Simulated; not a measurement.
**The Cl-GeGe-Cl chair monolayer under a gate**

Wanted: Fermi level and gate voltage of the Cl-GeGe-Cl chair monolayer as it is charged.

Program: an electronic-structure code. Level of theory: plane-wave DFT, LDA, built-in PAW, in the first sound run; inputs show where later runs differ. Results are calculated unless marked as measured.

## (1) Set-up

The cell holds 4 atoms: 2 Cl and 2 Ge. Its edges and angles: a = 3.960 Å, b = 3.960 Å, c = 41.440 Å, α = 90.0°, β = 90.0°, γ = 120.0°. Vacuum lies along c.

## (2) Relaxing the slab

The starting cell is a guess, so the in-plane lattice and the atoms are relaxed first, with the slab cut off from its images along the normal.

The input, input.yaml:

```yaml
crystal:
  lattice:
    - [3.96, 0.0, 0.0]
    - [-1.98, 3.429460599, 0.0]
    - [0.0, 0.0, 41.4399999986]
  atoms:
    - { symbol: Cl, position: [0.6666666667, 0.3333333333, 0.4367760618] }
    - { symbol: Ge, position: [0.6666666667, 0.3333333333, 0.4903474903] }
    - { symbol: Ge, position: [0.3333333333, 0.6666666667, 0.5096525097] }
    - { symbol: Cl, position: [0.3333333333, 0.6666666667, 0.5632239382] }
  periodic: [true, true, false]
kpoints:
  mp_grid: { grid: [12, 12, 1] }
hamiltonian:
  xc: lda
scf:
  occupations: { method: fermi_dirac, width: 0.05 }
  convergence: { dr2_threshold: 1.0e-09 }
relax:
  f_tol: 0.004
  max_steps: 90
  cell: {}
output:
  write_potential: true
  write_density: true
  volumetric_format: npy
```

On the command line:

```console
> dft run input.yaml --threads 4 --pin off --max-ram 12288MiB --backend cpu --events-out ev --progress --plain --runs-dir out
```

Numbers of over 12 decimals in the logs are rounded to 6 here.

The program printed:

```text
Warning: relax.cell: scf.convergence.dr2_threshold = 1e-9 eV is looser than the 1.72222566717e-10 eV advised for a relaxation that steers and ends on the stress (1e-10 eV for each atom of the cell: 4, times the square of relax.cell.stress_2d_tol = 0.05 N/m over 15.2 Å (the atoms' height at the walk's start and 5 Å past either face), 3.281e-2 GPa, over a crystal's default 0.05). What an SCF threshold leaves in a stress goes as its square root, and in the free energy as the threshold itself, and one threshold admits the most on a small cell: [figures from the program's tests cut] Set scf.convergence.dr2_threshold to 1.72222566717e-10 eV or tighter. [rest of the remark cut]
Engine: dft, aarch64-unknown-linux-gnu
Pseudopotentials: kind: paw
Pseudopotential: Cl, paw, valence charge 7, recommended cutoff 420 eV (normal), Cl.paw
Pseudopotential: Ge, paw, valence charge 14, recommended cutoff 420 eV (normal), Ge.paw
Functional definition: SPW92
  exchange = slater_x
  correlation = pw_c
Crystal: 4 atoms, lattice volume = 562.783 Å³
Basis set: ecut = 420 eV, 11119 PW (Γ)
Bands: 26, of which v1, the nominal top of the filled ones, is band 21 counted from 1 (20 counted from 0)
Symmetry: 12 space group operations
Space group: P-3m1 (ITA 164), of the structure as read, at distance tolerance 8.3e-5 Å
k-points: 19 of 144
Non-local potential: Cl, projectors of the file, l = 0: 2, l = 1: 2, l = 2: 2
Non-local potential: Ge, projectors of the file, l = 0: 2, l = 1: 2, l = 2: 3, l = 3: 1
PAW form: soft (Blöchl's): semilocal exchange-correlation on the pseudo side does not see the compensation charge
PAW frozen core: Cl, regenerated for the run's functional, and the local potential with it (the file was generated under x = pbe(κ = 0.804, μ = 0.219515), c = pbe(β = 0.066725))
PAW frozen core: Ge, regenerated for the run's functional, and the local potential with it (the file was generated under x = pbe(κ = 0.804, μ = 0.219515), c = pbe(β = 0.066725))
PAW one-centre angular grid: Cl, 110 points (default); XC on 64 Gauss nodes
PAW one-centre angular grid: Ge, 590 points (default); XC on 64 Gauss nodes
Initial density: superposition of atomic densities (neutral atoms: chi_scale 0, normalization atom), corrected by the library's trained network
Initial wavefunctions: pseudopotential atomic-orbital guess
Functional: x = slater, c = lda
SCF iter   1: F=—  HF=-10521.256705 eV  |F-HF|=—  |Δ(HF+E_count)|=         —  Δρ=2.90e-3  dr2=1.38e-1  ethr=1.77e-3  ⟨swp⟩=11.1  Hψ=3154  notcnv=0
preconditioner: auto → Resta (q_TF=auto, 1.770 Å⁻¹)  ε∞=1.5  [insulator: Δε(μ)=0.723 eV  Ē_g=10.073 eV  σ=0.050 eV  W_gap=1.00  n_scr=22 (ndim 8)  ℏωp=7.3 eV  f_vac=0.794  D(μ)=0.00/eV (n_scr^D=0)  ε∞_Penn≈1.5  vacuum switching on, ρ_ref=7.4e-3 e/Å³]
SCF iter   2: F=—  HF=-10521.232133 eV  |F-HF|=—  |Δ(HF+E_count)|=   2.46e-2  Δρ=1.88e-3  dr2=3.97e-2  ethr=3.29e-4  ⟨swp⟩=4.1  Hψ=1065  notcnv=0  defer=10
SCF iter   3: F=—  HF=-10521.223072 eV  |F-HF|=—  |Δ(HF+E_count)|=   9.06e-3  Δρ=7.77e-4  dr2=1.77e-3  ethr=9.46e-5  ⟨swp⟩=3.0  Hψ=810  notcnv=0  defer=10
SCF iter   4: F=—  HF=-10521.222834 eV  |F-HF|=—  |Δ(HF+E_count)|=   2.39e-4  Δρ=1.36e-4  dr2=8.02e-5  ethr=4.21e-6  ⟨swp⟩=2.5  Hψ=881  notcnv=0  defer=10
SCF iter   5: F=—  HF=-10521.222794 eV  |F-HF|=—  |Δ(HF+E_count)|=   3.98e-5  Δρ=6.43e-5  dr2=1.29e-5  ethr=1.91e-7  ⟨swp⟩=3.2  Hψ=1038  notcnv=0  defer=10
SCF iter   6: F=—  HF=-10521.222789 eV  |F-HF|=—  |Δ(HF+E_count)|=   4.71e-6  Δρ=1.11e-5  dr2=6.58e-7  ethr=3.07e-8  ⟨swp⟩=2.2  Hψ=882  notcnv=0  defer=10
SCF iter   7: F=—  HF=-10521.222868 eV  |F-HF|=—  |Δ(HF+E_count)|=   7.90e-5  Δρ=3.50e-6  dr2=3.87e-8  ethr=1.57e-9  ⟨swp⟩=2.9  Hψ=1147  notcnv=0  defer=10
SCF iter   8: F=—  HF=-10521.222868 eV  |F-HF|=—  |Δ(HF+E_count)|=   2.75e-8  Δρ=1.14e-6  dr2=6.35e-9  ethr=9.21e-11  ⟨swp⟩=2.6  Hψ=983  notcnv=0  defer=10
SCF iter   9: F=-10521.222868 eV  HF=-10521.222868 eV  |F-HF|=2.71e-10  |Δ(HF+E_count)|=   2.54e-9  Δρ=2.61e-7  dr2=2.89e-10  ethr=2.38e-12  ⟨swp⟩=9.3  Hψ=4029  notcnv=0
SCF 1 converged in 9 iterations: F = -10521.222868 eV  dr2 = 2.89e-10
  greatest PAW one-centre occupation: 0.998 electrons in one spin orbital (limit 2), on the Ge atom at site 2 (counted from 0), in its partial waves of l = 2
relax step   1: F+E_penalty+E_count = -10521.22286798 eV  Δ(F+E_penalty+E_count) = +0.000e0 eV  max|allowed force component| = 1.129e0 eV/Å  Δτ_max = 0.0000 Å  P = +1.125 N/m  Ω = 562.783 Å³  fix = [c, alpha, beta]  reactions: c +0.000 N/m  (9 SCF iters, accepted)
Crystal: 4 atoms, lattice volume = 586.018 Å³
Basis set: ecut = 420 eV, 11503 PW (Γ)
Initial density: handed on by an earlier stage of this run
Initial wavefunctions: those handed on with the density
iter 1 solved again at ethr=2.65e-4 eV; its pass at ethr=3.10e-3 eV (dr2=1.11e-1 eV) is discarded
SCF iter   1: F=—  HF=-10521.378635 eV  |F-HF|=—  |Δ(HF+E_count)|=         —  Δρ=5.63e-3  dr2=1.17e-1  ethr=2.65e-4  ⟨swp⟩=2.1  Hψ=3374  notcnv=0
preconditioner: auto → Resta (q_TF=auto, 1.758 Å⁻¹)  ε∞=1.5  [insulator: Δε(μ)=0.232 eV  Ē_g=10.487 eV  σ=0.050 eV  W_gap=0.80  n_scr=22 (ndim 8)  ℏωp=7.2 eV  f_vac=0.804  D(μ)=0.07/eV (n_scr^D=0)  ε∞_Penn≈1.5  vacuum switching on, ρ_ref=8.0e-3 e/Å³]
SCF iter   2: F=—  HF=-10521.346620 eV  |F-HF|=—  |Δ(HF+E_count)|=   3.20e-2  Δρ=2.29e-3  dr2=1.55e-2  ethr=2.65e-4  ⟨swp⟩=3.2  Hψ=870  notcnv=0
SCF iter   3: F=—  HF=-10521.343545 eV  |F-HF|=—  |Δ(HF+E_count)|=   3.08e-3  Δρ=1.17e-3  dr2=4.18e-3  ethr=3.68e-5  ⟨swp⟩=3.2  Hψ=901  notcnv=0
SCF iter   4: F=—  HF=-10521.342902 eV  |F-HF|=—  |Δ(HF+E_count)|=   6.44e-4  Δρ=2.29e-4  dr2=5.35e-4  ethr=9.96e-6  ⟨swp⟩=2.5  Hψ=739  notcnv=0
SCF iter   5: F=—  HF=-10521.342799 eV  |F-HF|=—  |Δ(HF+E_count)|=   1.03e-4  Δρ=4.11e-5  dr2=6.22e-6  ethr=1.27e-6  ⟨swp⟩=2.9  Hψ=832  notcnv=0
SCF iter   6: F=—  HF=-10521.342804 eV  |F-HF|=—  |Δ(HF+E_count)|=   4.81e-6  Δρ=8.40e-6  dr2=4.27e-7  ethr=1.48e-8  ⟨swp⟩=3.1  Hψ=1033  notcnv=0
SCF iter   7: F=—  HF=-10521.342883 eV  |F-HF|=—  |Δ(HF+E_count)|=   7.95e-5  Δρ=2.18e-6  dr2=2.54e-8  ethr=1.02e-9  ⟨swp⟩=2.9  Hψ=977  notcnv=0
SCF iter   8: F=—  HF=-10521.342883 eV  |F-HF|=—  |Δ(HF+E_count)|=   1.99e-8  Δρ=6.42e-7  dr2=1.76e-9  ethr=6.05e-11  ⟨swp⟩=3.2  Hψ=1112  notcnv=0  defer=1
SCF iter   9: F=-10521.342883 eV  HF=-10521.342883 eV  |F-HF|=2.22e-10  |Δ(HF+E_count)|=   1.04e-8  Δρ=8.51e-8  dr2=3.83e-11  ethr=2.38e-12  ⟨swp⟩=10.4  Hψ=3459  notcnv=0
SCF 2 converged in 9 iterations: F = -10521.342883 eV  dr2 = 3.83e-11
[...]
SCF iter   4: F=—  HF=-10521.366389 eV  |F-HF|=—  |Δ(HF+E_count)|=   2.07e-5  Δρ=4.50e-5  dr2=2.60e-5  ethr=3.60e-7  ⟨swp⟩=2.7  Hψ=788  notcnv=0
SCF iter   5: F=—  HF=-10521.366382 eV  |F-HF|=—  |Δ(HF+E_count)|=   6.59e-6  Δρ=1.20e-5  dr2=5.05e-7  ethr=6.18e-8  ⟨swp⟩=2.8  Hψ=727  notcnv=0
SCF iter   6: F=—  HF=-10521.366462 eV  |F-HF|=—  |Δ(HF+E_count)|=   7.99e-5  Δρ=2.94e-6  dr2=2.31e-8  ethr=1.20e-9  ⟨swp⟩=3.2  Hψ=1017  notcnv=0
SCF iter   7: F=-10521.366462 eV  HF=-10521.366462 eV  |F-HF|=1.13e-10  |Δ(HF+E_count)|=   4.12e-8  Δρ=3.67e-7  dr2=6.74e-10  ethr=2.38e-12  ⟨swp⟩=9.5  Hψ=4203  notcnv=0
SCF 3 converged in 7 iterations: F = -10521.366462 eV  dr2 = 6.74e-10
  Residual-converged pass: ⟨swp⟩=1.1  Hψ=575  notcnv=0  max |occ|·‖R‖ = 7.0e-9 eV (tolerance 1.0e-8 eV)  dr2=6.74e-10  dr2_onsite=6.63e-11  max |Δocc| = 5.8e-14
relax step   3: F+E_penalty+E_count = -10521.36646208 eV  Δ(F+E_penalty+E_count) = -2.358e-2 eV  max|allowed force component| = 1.976e-1 eV/Å  Δτ_max = 0.0394 Å  P = +0.397 N/m  Ω = 584.904 Å³  energy of the carried Pulay correction = -3.853e-4 eV  fix = [c, alpha, beta]  reactions: c +0.000 N/m  (7 SCF iters, accepted)
[...]
relax step   4: F+E_penalty+E_count = -10521.36918711 eV  Δ(F+E_penalty+E_count) = -2.725e-3 eV  max|allowed force component| = 9.733e-3 eV/Å  Δτ_max = 0.0088 Å  P = +0.143 N/m  Ω = 587.762 Å³  energy of the carried Pulay correction = -4.340e-4 eV  fix = [c, alpha, beta]  reactions: c +0.000 N/m  (7 SCF iters, accepted)
[...]
relax step   5: F+E_penalty+E_count = -10521.36942618 eV  Δ(F+E_penalty+E_count) = -2.391e-4 eV  max|allowed force component| = 1.350e-2 eV/Å  Δτ_max = 0.0018 Å  P = +0.047 N/m  Ω = 589.691 Å³  energy of the carried Pulay correction = -4.667e-4 eV  fix = [c, alpha, beta]  reactions: c +0.000 N/m  (6 SCF iters, accepted)
[...]
relax step   6: F+E_penalty+E_count = -10521.36946113 eV  Δ(F+E_penalty+E_count) = -3.495e-5 eV  max|allowed force component| = 9.637e-4 eV/Å  Δτ_max = 0.0010 Å  P = +0.007 N/m  Ω = 590.652 Å³  energy of the carried Pulay correction = -4.830e-4 eV  fix = [c, alpha, beta]  reactions: c +0.000 N/m  (6 SCF iters, accepted)
Initial wavefunctions: pseudopotential atomic-orbital guess (no wavefunctions were taken with the density)
iter 1 solved again at ethr=7.25e-7 eV; its pass at ethr=3.10e-3 eV (dr2=3.05e-4 eV) is discarded
SCF iter   1: F=—  HF=-10521.358198 eV  |F-HF|=—  |Δ(HF+E_count)|=         —  Δρ=4.09e-4  dr2=2.16e-5  ethr=7.25e-7  ⟨swp⟩=4.7  Hψ=4868  notcnv=0
preconditioner: auto → Resta (q_TF=auto, 1.756 Å⁻¹)  ε∞=1.5  [insulator: Δε(μ)=0.306 eV  Ē_g=10.407 eV  σ=0.050 eV  W_gap=0.90  n_scr=22 (ndim 8)  ℏωp=7.2 eV  f_vac=0.801  D(μ)=0.04/eV (n_scr^D=0)  ε∞_Penn≈1.5  vacuum switching on, ρ_ref=7.9e-3 e/Å³]
SCF iter   2: F=—  HF=-10521.365429 eV  |F-HF|=—  |Δ(HF+E_count)|=   7.23e-3  Δρ=2.05e-4  dr2=5.39e-6  ethr=5.14e-8  ⟨swp⟩=2.6  Hψ=859  notcnv=0
SCF iter   3: F=—  HF=-10521.369816 eV  |F-HF|=—  |Δ(HF+E_count)|=   4.39e-3  Δρ=1.43e-5  dr2=4.32e-7  ethr=1.28e-8  ⟨swp⟩=2.7  Hψ=752  notcnv=0
SCF iter   4: F=—  HF=-10521.370005 eV  |F-HF|=—  |Δ(HF+E_count)|=   1.89e-4  Δρ=2.27e-6  dr2=5.90e-8  ethr=1.03e-9  ⟨swp⟩=3.8  Hψ=1038  notcnv=0
SCF iter   5: F=—  HF=-10521.370009 eV  |F-HF|=—  |Δ(HF+E_count)|=   4.66e-6  Δρ=6.16e-7  dr2=4.49e-9  ethr=1.40e-10  ⟨swp⟩=3.1  Hψ=816  notcnv=0
SCF iter   6: F=-10521.370010 eV  HF=-10521.370010 eV  |F-HF|=5.06e-8  |Δ(HF+E_count)|=   2.42e-7  Δρ=1.72e-7  dr2=4.10e-10  ethr=2.38e-12  ⟨swp⟩=16.7  Hψ=3926  notcnv=0
SCF 7 converged in 6 iterations: F = -10521.370010 eV  dr2 = 4.10e-10
relax step   7: F+E_penalty+E_count = -10521.37000967 eV  Δ(F+E_penalty+E_count) = -5.485e-4 eV  max|allowed force component| = 7.210e-4 eV/Å  Δτ_max = 0.0000 Å  P = +0.011 N/m  Ω = 590.652 Å³  fix = [c, alpha, beta]  reactions: c +0.000 N/m  stress off target by 1.10e-2 N/m on what of the cell is left free  SCF on the basis re-selected at this cell (its energy is not comparable with the rows above)  (6 SCF iters)
basis re-selected at this cell: Δ(F+E_penalty+E_count) = -5.485e-4 eV, ΔP = +0.004 N/m vs the last step (what re-selecting the basis moved, of the pressure what is left beyond the Pulay correction that the steps carried, after the strain that the cell walked since its last selection, with what the two solves' SCF thresholds leave and, on support functions, any second-order correction that the steps lacked; it is no measure of the basis error at this ecutwfc). The dense FFT grid was sized anew with the basis: this SCF ran on 30×30×288 points, the steps before it on 27×27×288, so part of this shift can come from that change (see relax.cell in the input reference). [rest of the remark cut]
WARN: The output density's exchange-correlation potential varies sharply where the density is thin. Do not read a vacuum level from v_tot or v_xc, or from such a field of the output density. On a cell that repeats whose density bears no net charge and no dipole along the vacuum's axis use v_es (v_loc + v_h of the components); under efield.dipole_correction with no amplitude use v_es + v_field, which holds any externa [...]
SCF converged after 6 iterations
Free energy (F): -10521.370010 eV
Harris-Foulkes:  -10521.370010 eV  (|F-HF|=5.06e-8)
Internal energy: -10521.369565 eV  (E = F + TS)
E sigma→0 (E₀):  -10521.369788 eV
Entropy (-TS):   -0.000444 eV (-0.111 meV/atom)
Fermi energy:    -6.030569 eV
--- Per-component energies (eV) ---
  E_band       = -889.166090
  E_kinetic    = 544.443041
  E_local      = -102382.276148  (includes V_loc(G=0)·N_el)
  E_nonlocal   = 904.708506
  E_hartree    = 50522.686589
  E_xc         = -360.404606
  E_vxc        = -370.775727  (∫ρ·V_xc dr)
  E_paw        = -5133.304871  (= ΣΔE_a)
  E_vpaw       = -630.643679  (= ΣTr[D̂ρ^β])
  E_aug_tail   = 0.000776  (compensation charges beyond the density's cutoff)
  E_ewald      = 45378.579512
  E_core_change = 4.197636  (= ΣΔE_core)
  E_smearing   = -0.000444  (= −TS)
  E_closure    = -0.000000  (closes the sum)
  Σ components = -10521.370010   (vs F -10521.370010, Δ=0.00e0)
--- Forces (eV/Å), atoms counted from 1 ---
  atom   1  Cl    -0.00000000    -0.00000000    -0.00072098
  atom   2  Ge     0.00000000     0.00000000     0.00040392
  atom   3  Ge     0.00000000    -0.00000000    -0.00040392
  atom   4  Cl     0.00000000     0.00000000     0.00072098
  max |Σ_I F_I| component: 1.85e-17 eV/Å
--- 2D stress c σ (N/m, compression-positive) ---
        0.011041       0.000000       0.000000
        0.000000       0.011041      -0.000000
        0.000000      -0.000000       0.000000
  P = ½ c Tr σ = 0.0110 N/m
--- Band table (eV; the first three rows and the last of 19) ---
  k-point 0: bands = [... 17 lower, -8.4341, -8.4341, -6.2092, -6.2092, -5.9036, -4.2583, -2.4180, -2.4180, ... 1 higher]
  k-point 1: bands = [... 17 lower, -8.4999, -8.4460, -7.0377, -6.3204, -5.0043, -4.1695, -2.4862, -2.1493, ... 1 higher]
  k-point 2: bands = [... 17 lower, -8.6663, -8.4813, -7.7431, -6.5667, -4.3793, -3.9771, -2.1931, -1.4581, ... 1 higher]
  k-point 18: bands = [... 17 lower, -9.1935, -8.7625, -8.7625, -8.0584, -2.4842, -2.4842, -0.8021, -0.3447, ... 1 higher]
  the weakly bound empty levels are not read free of the cell's end (no_gap_told)
--- Relaxed structure (6 steps of the walk, 6 accepted, 1 SCFs on fresh bases) ---
  F+E_penalty+E_count = -10521.37000967 eV   max|allowed force component| = 7.210e-4 eV/Å   (the final SCF, on the basis selected at the relaxed cell)
  cell:  # Å, volume = 590.6520 Å³
    - [4.056866, 0.0, 0]
    - [-2.028433, 3.513349, 0]
    - [0, 0, 41.4399999986]
  atoms:
    - { symbol: Cl, position: [0.666667, 0.333333, 0.439881] }
    - { symbol: Ge, position: [0.666667, 0.333333, 0.491755] }
    - { symbol: Ge, position: [0.333333, 0.666667, 0.508245] }
    - { symbol: Cl, position: [0.333333, 0.666667, 0.560119] }
```

Wall time 50 s (4 threads of Arm Neoverse N1, shared host); peak memory 0.96 GiB; 3.3 min of CPU time.

Step by step:

```
step  energy less that of the first step (eV)  largest force component (eV/Å)  volume (Å³)
   1                                   0.0000                          1.1286       562.78
   2                                  -0.1200                          0.4665       586.02
   3                                  -0.1436                          0.1976       584.90
   4                                  -0.1463                          0.0097       587.76
   5                                  -0.1466                          0.0135       589.69
   6                                  -0.1466                          0.0010       590.65
  7*                                  -0.1471                          0.0007       590.65
```

Relaxation steps marked * repeat the geometry before them on a plane-wave basis chosen anew for their cell, so energy and pressure can jump there.

Forces are held to the 12 operations that the run works with; a distortion that breaks them can't arise in this run.

```
cell as run  before  after  change
      a (Å)   3.960  4.057  +2.4 %
      b (Å)   3.960  4.057  +2.4 %
```

The atoms that moved most (Å, along periodic axes as changes of fractional coordinates times the final cell, across vacuum about the mean position):

```
atom     dx     dy      dz  length
 Cl1  0.000  0.000   0.129   0.129
 Cl4  0.000  0.000  -0.129   0.129
 Ge3  0.000  0.000  -0.058   0.058
 Ge2  0.000  0.000   0.058   0.058
```

The relaxed structure:

```xyz
4
Lattice="4.0569 0.0000 0.0000 -2.0284 3.5133 0.0000 0.0000 0.0000 41.4400" Properties=species:S:1:pos:R:3
Cl    2.0284    1.1711   18.2287
Ge    2.0284    1.1711   20.3783
Ge    0.0000    2.3422   21.0617
Cl    0.0000    2.3422   23.2113
```

Numbers from this step:

- energy at zero smearing: -10521.3698 eV

The lattice constant a goes from 3.960 to 4.057 Å.

[end of part 1 of 4]

[Logs are printed without paths, hosts, clocks, repeated set-up lines and the standing remarks that a program may print on its own settings, such as how far it seeks lower states.]

[Hosts, paths, dates, database ids (printed as entryN), source tags and the programs' standing remarks are cut or masked in the printed files.]

[Maps of the electrostatic potential energy from the program leave out the sawtooth potential of an applied field or a dipole correction, so their vacuum need not be flat; planar profiles and work functions include it.]
